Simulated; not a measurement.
## The 2H-MoSSe monolayer under a gate

Wanted: Fermi level and gate voltage of the 2H-MoSSe monolayer as it is charged.

Method: plane-wave DFT, PBE-D3(BJ), built-in PAW.

### 1. The structure

The cell holds 3 atoms: 1 Se, 1 Mo and 1 S. Its edges and angles: a = 3.250 Å, b = 3.250 Å, c = 37.793 Å, α = 90.0°, β = 90.0°, γ = 120.0°. Vacuum lies along c.

### 2. Relaxation

The starting cell is a guess, so the in-plane lattice and the atoms are relaxed first, with the slab cut off from its images along the normal.

The input, input.yaml:

```yaml
crystal:
  lattice:
    - [3.25, 0.0, 0.0]
    - [-1.625, 2.8145825623, 0.0]
    - [0.0, 0.0, 37.7930713787]
  atoms:
    - { symbol: Se, position: [0.3333333333, 0.6666666667, 0.4551098752] }
    - { symbol: Mo, position: [0.0, 0.0, 0.5029605897] }
    - { symbol: S, position: [0.3333333333, 0.6666666667, 0.5448901248] }
  periodic: [true, true, false]
kpoints:
  mp_grid: { grid: [12, 12, 1] }
hamiltonian:
  xc: pbe
  dispersion: d3bj
scf:
  occupations: { method: fermi_dirac, width: 0.05 }
  convergence: { dr2_threshold: 1.0e-09 }
relax:
  f_tol: 0.004
  max_steps: 90
  cell: {}
output:
  write_potential: true
  write_density: true
  volumetric_format: npy
```

Run with:

```console
$ dft run input.yaml --threads 4 --pin off --max-ram 8192MiB --backend cpu --events-out ev --progress --plain --runs-dir out
```

Numbers of over 12 decimals in the logs are rounded to 6 here.

What it wrote:

```text
Warning: relax.cell: scf.convergence.dr2_threshold = 1e-9 eV is looser than the 1.67247982531e-10 eV advised for a relaxation that steers and ends on the stress (1e-10 eV for each atom of the cell: 3, times the square of relax.cell.stress_2d_tol = 0.05 N/m over 13.4 Å (the atoms' height at the walk's start and 5 Å past either face), 3.733e-2 GPa, over a crystal's default 0.05). What an SCF threshold leaves in a stress goes as its square root, and in the free energy as the threshold itself, and one threshold admits the most on a small cell: [figures from the program's tests cut] Set scf.convergence.dr2_threshold to 1.67247982531e-10 eV or tighter. [rest of the remark cut]
Engine: dft, x86_64-unknown-linux-gnu
Pseudopotentials: kind: paw
Pseudopotential: Se, paw, valence charge 16, recommended cutoff 420 eV (normal), Se.paw
Pseudopotential: Mo, paw, valence charge 14, recommended cutoff 420 eV (normal), Mo.paw
Pseudopotential: S, paw, valence charge 6, recommended cutoff 420 eV (normal), S.paw
Functional definition: PBE
  parameter kappa = 0.804
  parameter beta = 0.066725
  exchange = pbe_x(kappa = kappa, mu = beta*pi^2/3)
  correlation = pbe_c(beta = beta)
Crystal: 3 atoms, lattice volume = 345.708 Å³
Basis set: ecut = 420 eV, 6895 PW (Γ), exchange–correlation on 48×48×512 points (8 copies of the dense FFT grid, shifted against one another)
Bands: 22, of which v1, the nominal top of the filled ones, is band 18 counted from 1 (17 counted from 0)
Symmetry: 6 space group operations
Space group: P3m1 (ITA 156), of the structure as read, at distance tolerance 7.0e-5 Å
k-points: 19 of 144 (time reversal used)
Non-local potential: Se, projectors of the file, l = 0: 2, l = 1: 2, l = 2: 3, l = 3: 1
Non-local potential: Mo, projectors of the file, l = 0: 3, l = 1: 2, l = 2: 2, l = 3: 1
Non-local potential: S, projectors of the file, l = 0: 2, l = 1: 2, l = 2: 2
PAW form: soft (Blöchl's): semilocal exchange-correlation on the pseudo side does not see the compensation charge
PAW one-centre angular grid: Se, 590 points (default); XC on 64 Gauss nodes
PAW one-centre angular grid: Mo, 590 points (default); XC on 64 Gauss nodes
PAW one-centre angular grid: S, 110 points (default); XC on 64 Gauss nodes
Initial density: superposition of atomic densities (neutral atoms: chi_scale 0, normalization atom), corrected by the library's trained network
Initial wavefunctions: pseudopotential atomic-orbital guess
Functional: x = pbe(κ = 0.804, μ = 0.219515), c = pbe(β = 0.066725)
SCF iter   1: F=—  HF=-11330.360256 eV  |F-HF|=—  |Δ(HF+E_count)|=         —  Δρ=3.05e-3  dr2=2.36e-1  ethr=1.77e-3  ⟨swp⟩=14.1  Hψ=3347  notcnv=0
preconditioner: auto → Resta (q_TF=auto, 1.871 Å⁻¹)  ε∞=2.3  [insulator: Δε(μ)=1.397 eV  Ē_g=7.530 eV  σ=0.050 eV  W_gap=1.00  n_scr=22 (ndim 8)  ℏωp=8.5 eV  f_vac=0.806  D(μ)=0.00/eV (n_scr^D=0)  ε∞_Penn≈2.3  vacuum switching on, ρ_ref=4.1e-3 e/Å³]
SCF iter   2: F=—  HF=-11330.433125 eV  |F-HF|=—  |Δ(HF+E_count)|=   7.29e-2  Δρ=5.62e-3  dr2=1.13e0  ethr=6.54e-4  ⟨swp⟩=4.4  Hψ=930  notcnv=0  recentre
SCF iter   3: F=—  HF=-11330.347354 eV  |F-HF|=—  |Δ(HF+E_count)|=   8.58e-2  Δρ=1.37e-3  dr2=4.93e-3  ethr=6.54e-4  ⟨swp⟩=3.3  Hψ=707  notcnv=0
SCF iter   4: F=—  HF=-11330.351658 eV  |F-HF|=—  |Δ(HF+E_count)|=   4.30e-3  Δρ=6.41e-4  dr2=3.97e-3  ethr=1.37e-5  ⟨swp⟩=4.1  Hψ=1193  notcnv=0
SCF iter   5: F=—  HF=-11330.351186 eV  |F-HF|=—  |Δ(HF+E_count)|=   4.72e-4  Δρ=2.27e-4  dr2=5.19e-4  ethr=1.10e-5  ⟨swp⟩=2.7  Hψ=504  notcnv=0
SCF iter   6: F=—  HF=-11330.351114 eV  |F-HF|=—  |Δ(HF+E_count)|=   7.27e-5  Δρ=1.38e-4  dr2=7.86e-5  ethr=1.44e-6  ⟨swp⟩=2.7  Hψ=684  notcnv=0
SCF iter   7: F=—  HF=-11330.351072 eV  |F-HF|=—  |Δ(HF+E_count)|=   4.15e-5  Δρ=2.13e-5  dr2=3.86e-6  ethr=2.18e-7  ⟨swp⟩=2.9  Hψ=866  notcnv=0
SCF iter   8: F=—  HF=-11330.351071 eV  |F-HF|=—  |Δ(HF+E_count)|=   1.79e-6  Δρ=6.27e-6  dr2=1.27e-7  ethr=1.07e-8  ⟨swp⟩=3.7  Hψ=936  notcnv=0
SCF iter   9: F=—  HF=-11330.351073 eV  |F-HF|=—  |Δ(HF+E_count)|=   2.82e-6  Δρ=1.32e-6  dr2=5.37e-9  ethr=3.53e-10  ⟨swp⟩=3.7  Hψ=948  notcnv=0
SCF iter  10: F=-11330.351073 eV  HF=-11330.351073 eV  |F-HF|=3.22e-9  |Δ(HF+E_count)|=   1.67e-8  Δρ=3.52e-7  dr2=3.32e-10  ethr=2.78e-12  ⟨swp⟩=13.7  Hψ=3603  notcnv=0
SCF 1 converged in 10 iterations: F = -11330.351073 eV  dr2 = 3.32e-10
  greatest PAW one-centre occupation: 1.000 electrons in one spin orbital (limit 2), on the Se atom at site 0 (counted from 0), in its partial waves of l = 2
relax step   1: F+E_penalty+E_count = -11330.35107339 eV  Δ(F+E_penalty+E_count) = +0.000e0 eV  max|allowed force component| = 1.534e0 eV/Å  Δτ_max = 0.0000 Å  P = -4.010 N/m  Ω = 345.708 Å³  fix = [c, alpha, beta]  reactions: c +0.000 N/m  (10 SCF iters, accepted)
Crystal: 3 atoms, lattice volume = 343.550 Å³
Basis set: ecut = 420 eV, 6859 PW (Γ), exchange–correlation on 48×48×512 points (8 copies of the dense FFT grid, shifted against one another)
Initial density: handed on by an earlier stage of this run
Initial wavefunctions: those handed on with the density
iter 1 solved again at ethr=4.59e-4 eV; its pass at ethr=3.10e-3 eV (dr2=1.65e-1 eV) is discarded
SCF iter   1: F=—  HF=-11330.327507 eV  |F-HF|=—  |Δ(HF+E_count)|=         —  Δρ=5.82e-3  dr2=1.68e-1  ethr=4.59e-4  ⟨swp⟩=2.2  Hψ=3460  notcnv=0
preconditioner: auto → Resta (q_TF=auto, 1.873 Å⁻¹)  ε∞=2.1  [insulator: Δε(μ)=1.109 eV  Ē_g=8.120 eV  σ=0.050 eV  W_gap=1.00  n_scr=22 (ndim 8)  ℏωp=8.5 eV  f_vac=0.817  D(μ)=0.00/eV (n_scr^D=0)  ε∞_Penn≈2.1  vacuum switching on, ρ_ref=4.8e-3 e/Å³]
SCF iter   2: F=—  HF=-11330.323835 eV  |F-HF|=—  |Δ(HF+E_count)|=   3.67e-3  Δρ=4.40e-3  dr2=1.71e-1  ethr=4.59e-4  ⟨swp⟩=3.7  Hψ=845  notcnv=0
SCF iter   3: F=—  HF=-11330.300062 eV  |F-HF|=—  |Δ(HF+E_count)|=   2.38e-2  Δρ=1.95e-3  dr2=1.14e-2  ethr=4.59e-4  ⟨swp⟩=2.6  Hψ=670  notcnv=0
SCF iter   4: F=—  HF=-11330.301472 eV  |F-HF|=—  |Δ(HF+E_count)|=   1.41e-3  Δρ=9.30e-4  dr2=1.67e-2  ethr=3.16e-5  ⟨swp⟩=3.4  Hψ=1052  notcnv=0
SCF iter   5: F=—  HF=-11330.299879 eV  |F-HF|=—  |Δ(HF+E_count)|=   1.59e-3  Δρ=3.34e-4  dr2=6.11e-4  ethr=3.16e-5  ⟨swp⟩=2.7  Hψ=588  notcnv=0
SCF iter   6: F=—  HF=-11330.299840 eV  |F-HF|=—  |Δ(HF+E_count)|=   3.89e-5  Δρ=1.13e-4  dr2=7.26e-5  ethr=1.70e-6  ⟨swp⟩=3.9  Hψ=969  notcnv=0
SCF iter   7: F=—  HF=-11330.299779 eV  |F-HF|=—  |Δ(HF+E_count)|=   6.08e-5  Δρ=2.59e-5  dr2=4.47e-6  ethr=2.02e-7  ⟨swp⟩=3.5  Hψ=948  notcnv=0
SCF iter   8: F=—  HF=-11330.299773 eV  |F-HF|=—  |Δ(HF+E_count)|=   6.13e-6  Δρ=6.06e-6  dr2=1.69e-7  ethr=1.24e-8  ⟨swp⟩=3.3  Hψ=845  notcnv=0
[...]
SCF iter   2: F=—  HF=-11330.490921 eV  |F-HF|=—  |Δ(HF+E_count)|=   1.22e-3  Δρ=2.70e-3  dr2=8.58e-2  ethr=1.84e-4  ⟨swp⟩=3.4  Hψ=779  notcnv=0
SCF iter   3: F=—  HF=-11330.481441 eV  |F-HF|=—  |Δ(HF+E_count)|=   9.48e-3  Δρ=1.37e-3  dr2=7.92e-3  ethr=1.84e-4  ⟨swp⟩=2.6  Hψ=604  notcnv=0
SCF iter   4: F=—  HF=-11330.482148 eV  |F-HF|=—  |Δ(HF+E_count)|=   7.06e-4  Δρ=8.24e-4  dr2=1.12e-2  ethr=2.20e-5  ⟨swp⟩=2.7  Hψ=904  notcnv=0
SCF iter   5: F=—  HF=-11330.481189 eV  |F-HF|=—  |Δ(HF+E_count)|=   9.59e-4  Δρ=3.09e-4  dr2=3.17e-4  ethr=2.20e-5  ⟨swp⟩=2.1  Hψ=494  notcnv=0
SCF iter   6: F=—  HF=-11330.481169 eV  |F-HF|=—  |Δ(HF+E_count)|=   1.98e-5  Δρ=1.20e-4  dr2=1.77e-4  ethr=8.81e-7  ⟨swp⟩=3.4  Hψ=918  notcnv=0
SCF iter   7: F=—  HF=-11330.481136 eV  |F-HF|=—  |Δ(HF+E_count)|=   3.33e-5  Δρ=3.99e-5  dr2=2.03e-5  ethr=4.90e-7  ⟨swp⟩=3.0  Hψ=920  notcnv=0
SCF iter   8: F=—  HF=-11330.481127 eV  |F-HF|=—  |Δ(HF+E_count)|=   9.17e-6  Δρ=7.59e-6  dr2=3.74e-7  ethr=5.65e-8  ⟨swp⟩=3.1  Hψ=804  notcnv=0
SCF iter   9: F=—  HF=-11330.481122 eV  |F-HF|=—  |Δ(HF+E_count)|=   4.32e-6  Δρ=1.57e-6  dr2=1.09e-8  ethr=1.04e-9  ⟨swp⟩=3.3  Hψ=926  notcnv=0
SCF iter  10: F=—  HF=-11330.481123 eV  |F-HF|=—  |Δ(HF+E_count)|=   3.39e-8  Δρ=5.41e-7  dr2=2.26e-9  ethr=3.02e-11  ⟨swp⟩=3.6  Hψ=978  notcnv=0
SCF iter  11: F=-11330.481123 eV  HF=-11330.481123 eV  |F-HF|=5.95e-10  |Δ(HF+E_count)|=   3.85e-9  Δρ=1.50e-7  dr2=2.04e-10  ethr=2.78e-12  ⟨swp⟩=12.9  Hψ=3317  notcnv=0
SCF 3 converged in 11 iterations: F = -11330.481123 eV  dr2 = 2.04e-10
relax step   3: F+E_penalty+E_count = -11330.48112251 eV  Δ(F+E_penalty+E_count) = -1.300e-1 eV  max|allowed force component| = 2.604e-1 eV/Å  Δτ_max = 0.0697 Å  P = -0.612 N/m  Ω = 339.401 Å³  energy of the carried Pulay correction = +1.194e-4 eV  fix = [c, alpha, beta]  reactions: c -0.000 N/m  (11 SCF iters, accepted)
[...]
relax step   4: F+E_penalty+E_count = -11330.48438383 eV  Δ(F+E_penalty+E_count) = -3.261e-3 eV  max|allowed force component| = 4.632e-2 eV/Å  Δτ_max = 0.0156 Å  P = +0.086 N/m  Ω = 338.693 Å³  energy of the carried Pulay correction = +1.329e-4 eV  fix = [c, alpha, beta]  reactions: c +0.000 N/m  (9 SCF iters, accepted)
[...]
relax step   5: F+E_penalty+E_count = -11330.48446226 eV  Δ(F+E_penalty+E_count) = -7.842e-5 eV  max|allowed force component| = 5.372e-3 eV/Å  Δτ_max = 0.0025 Å  P = -0.012 N/m  Ω = 338.770 Å³  energy of the carried Pulay correction = +1.314e-4 eV  fix = [c, alpha, beta]  reactions: c -0.000 N/m  (7 SCF iters, accepted)
[...]
relax step   6: F+E_penalty+E_count = -11330.48446377 eV  Δ(F+E_penalty+E_count) = -1.509e-6 eV  max|allowed force component| = 1.502e-4 eV/Å  Δτ_max = 0.0003 Å  P = -0.000 N/m  Ω = 338.758 Å³  energy of the carried Pulay correction = +1.317e-4 eV  fix = [c, alpha, beta]  reactions: c -0.000 N/m  (5 SCF iters, accepted)
Initial wavefunctions: pseudopotential atomic-orbital guess (no wavefunctions were taken with the density)
iter 1 solved again at ethr=1.28e-7 eV; its pass at ethr=3.10e-3 eV (dr2=4.59e-5 eV) is discarded
SCF iter   1: F=—  HF=-11330.484319 eV  |F-HF|=—  |Δ(HF+E_count)|=         —  Δρ=1.13e-5  dr2=6.43e-8  ethr=1.28e-7  ⟨swp⟩=6.5  Hψ=5527  notcnv=0
SCF iter   2: F=—  HF=-11330.484319 eV  |F-HF|=—  |Δ(HF+E_count)|=   2.77e-8  Δρ=5.66e-6  dr2=1.60e-8  ethr=1.79e-10  ⟨swp⟩=4.5  Hψ=1157  notcnv=0
SCF iter   3: F=—  HF=-11330.484319 eV  |F-HF|=—  |Δ(HF+E_count)|=   1.43e-8  Δρ=1.24e-6  dr2=1.41e-8  ethr=4.45e-11  ⟨swp⟩=2.9  Hψ=857  notcnv=0
SCF iter   4: F=—  HF=-11330.484319 eV  |F-HF|=—  |Δ(HF+E_count)|=  5.80e-10  Δρ=8.01e-7  dr2=1.32e-8  ethr=3.92e-11  ⟨swp⟩=2.9  Hψ=596  notcnv=0
SCF iter   5: F=—  HF=-11330.484319 eV  |F-HF|=—  |Δ(HF+E_count)|=  7.71e-10  Δρ=3.92e-7  dr2=2.10e-9  ethr=3.68e-11  ⟨swp⟩=1.7  Hψ=501  notcnv=0
SCF iter   6: F=-11330.484319 eV  HF=-11330.484319 eV  |F-HF|=2.04e-10  |Δ(HF+E_count)|=  1.67e-10  Δρ=1.54e-7  dr2=1.44e-10  ethr=2.78e-12  ⟨swp⟩=15.8  Hψ=3562  notcnv=0
SCF 7 converged in 6 iterations: F = -11330.484319 eV  dr2 = 1.44e-10
  Residual-converged pass: ⟨swp⟩=1.1  Hψ=495  notcnv=0  max |occ|·‖R‖ = 7.0e-9 eV (tolerance 1.0e-8 eV)  dr2=1.44e-10  dr2_onsite=6.22e-12  max |Δocc| = 7.6e-18
relax step   7: F+E_penalty+E_count = -11330.48431940 eV  Δ(F+E_penalty+E_count) = +1.444e-4 eV  max|allowed force component| = 1.413e-4 eV/Å  Δτ_max = 0.0000 Å  P = +0.001 N/m  Ω = 338.758 Å³  fix = [c, alpha, beta]  reactions: c +0.000 N/m  stress off target by 1.06e-3 N/m on what of the cell is left free  SCF on the basis re-selected at this cell (its energy is not comparable with the rows above)  (6 SCF iters)
basis re-selected at this cell: Δ(F+E_penalty+E_count) = +1.444e-4 eV, ΔP = +0.001 N/m vs the last step (what re-selecting the basis moved, of the pressure what is left beyond the Pulay correction that the steps carried, after the strain that the cell walked since its last selection, with what the two solves' SCF thresholds leave and, on support functions, any second-order correction that the steps lacked; it is no m [...]
WARN: The output density's exchange-correlation potential varies sharply where the density is thin. Do not read a vacuum level from v_tot or v_xc, or from such a field of the output density. On a cell that repeats whose density bears no net charge and no dipole along the vacuum's axis use v_es (v_loc + v_h of the components); under efield.dipole_correction with no amplitude use v_es + v_field, which holds any externa [...]
SCF converged after 6 iterations
Free energy (F): -11330.484319 eV
Harris-Foulkes:  -11330.484319 eV  (|F-HF|=2.04e-10)
Internal energy: -11330.484319 eV  (E = F + TS)
E sigma→0 (E₀):  -11330.484319 eV
Fermi energy:    -4.794185 eV
--- Per-component energies (eV) ---
  E_band       = -1096.499112
  E_kinetic    = 667.848118
  E_local      = -107551.825796  (includes V_loc(G=0)·N_el)
  E_nonlocal   = -424.494192
  E_hartree    = 53278.789917
  E_xc         = -385.671866
  E_vxc        = -415.801176  (∫ρ·V_xc dr)
  E_paw        = -5712.777405  (= ΣΔE_a)
  E_vpaw       = 70.194206  (= ΣTr[D̂ρ^β])
  E_aug_tail   = -0.000557  (compensation charges beyond the density's cutoff)
  E_ewald      = 48798.647666
  E_disp       = -1.000205  (pairwise vdW)
  E_smearing   = -0.000000  (= −TS)
  E_closure    = 0.000000  (closes the sum)
  Σ components = -11330.484319   (vs F -11330.484319, Δ=0.00e0)
--- Forces (eV/Å), atoms counted from 1 ---
  atom   1  Se     0.00000000    -0.00000000    -0.00007688
  atom   2  Mo    -0.00000000    -0.00000000     0.00014061
  atom   3  S      0.00000000    -0.00000000    -0.00006576
  max |Σ_I F_I| component: 2.03e-6 eV/Å
--- 2D stress c σ (N/m, compression-positive) ---
        0.001056       0.000000       0.000000
       -0.000000       0.001056       0.000000
        0.000000       0.000000       0.000000
  P = ½ c Tr σ = 0.0011 N/m
--- Band table (eV; the first three rows and the last of 19) ---
  k-point 0: bands = [... 14 lower, -7.6119, -6.7576, -6.7576, -5.7046, -2.7310, -2.7310, -2.3964, -2.3964]
  k-point 1: bands = [... 14 lower, -7.7963, -6.8954, -6.6983, -5.7300, -2.9159, -2.8034, -2.6504, -2.4537]
  k-point 2: bands = [... 14 lower, -7.8204, -7.1261, -6.7661, -5.9130, -3.4737, -2.9970, -2.9031, -2.1591]
  k-point 18: bands = [... 14 lower, -9.0791, -8.5581, -7.7731, -5.6177, -3.9462, -2.8066, -2.2309, -0.8730]
  the weakly bound empty levels are not read free of the cell's end (no_gap_told)
--- Relaxed structure (6 steps of the walk, 5 accepted, 1 SCFs on fresh bases) ---
  F+E_penalty+E_count = -11330.48431940 eV   max|allowed force component| = 1.413e-4 eV/Å   (the final SCF, on the basis selected at the relaxed cell)
  cell:  # Å, volume = 338.7583 Å³
    - [3.217166, 0, 0]
    - [-1.608583, 2.786148, 0]
    - [0, 0, 37.7930713787]
  atoms:
    - { symbol: Se, position: [0.333333, 0.666667, 0.457308] }
    - { symbol: Mo, position: [0, -3.700743415524894e-17, 0.502537] }
    - { symbol: S, position: [0.333333, 0.666667, 0.543116] }
```

The job ended after 17 s (4 threads of AMD EPYC 9R14 (Zen 4), shared host; peak memory 0.75 GiB; 64 s of CPU time).

Relaxation path:

```csv
step,energy less that of the first step (eV),largest force component (eV/Å),volume (Å³)
1,0.0000,1.5340,345.71
2,0.0513,2.5502,343.55
3,-0.1300,0.2604,339.40
4,-0.1333,0.0463,338.69
5,-0.1334,0.0054,338.77
6,-0.1334,0.0001,338.76
7*,-0.1332,0.0001,338.76
```

Relaxation steps marked * repeat the geometry before them on a plane-wave basis chosen anew for their cell, so energy and pressure can jump there. Relaxation step 2 was tried and not accepted.

The run keeps the 6 symmetry operations that it works with, so distortions that break them were not tested.

```
cell as run  before  after  change
      a (Å)   3.250  3.217  -1.0 %
      b (Å)   3.250  3.217  -1.0 %
```

The atoms that moved most (Å, along periodic axes as changes of fractional coordinates times the final cell, across vacuum about the mean position):

| atom | dx | dy | dz | length |
| --- | --- | --- | --- | --- |
| Se1 | 0.000 | 0.000 | 0.083 | 0.083 |
| S3 | 0.000 | 0.000 | -0.067 | 0.067 |
| Mo2 | 0.000 | 0.000 | -0.016 | 0.016 |

Final coordinates:

```xyz
3
Lattice="3.2172 0.0000 0.0000 -1.6086 2.7861 0.0000 0.0000 0.0000 37.7931" Properties=species:S:1:pos:R:3
Se    0.0000    1.8574   17.2831
Mo    0.0000    0.0000   18.9924
S     0.0000    1.8574   20.5260
```

The lattice constant a goes from 3.250 to 3.217 Å.

[end of part 1 of 3]

[Logs are printed without paths, hosts, clocks, repeated set-up lines and the standing remarks that a program may print on its own settings, such as how far it seeks lower states.]

[Hosts, paths, dates, database ids (printed as entryN), source tags and the programs' standing remarks are cut or masked in the printed files.]

[Maps of the electrostatic potential energy from the program leave out the sawtooth potential of an applied field or a dipole correction, so their vacuum need not be flat; planar profiles and work functions include it.]
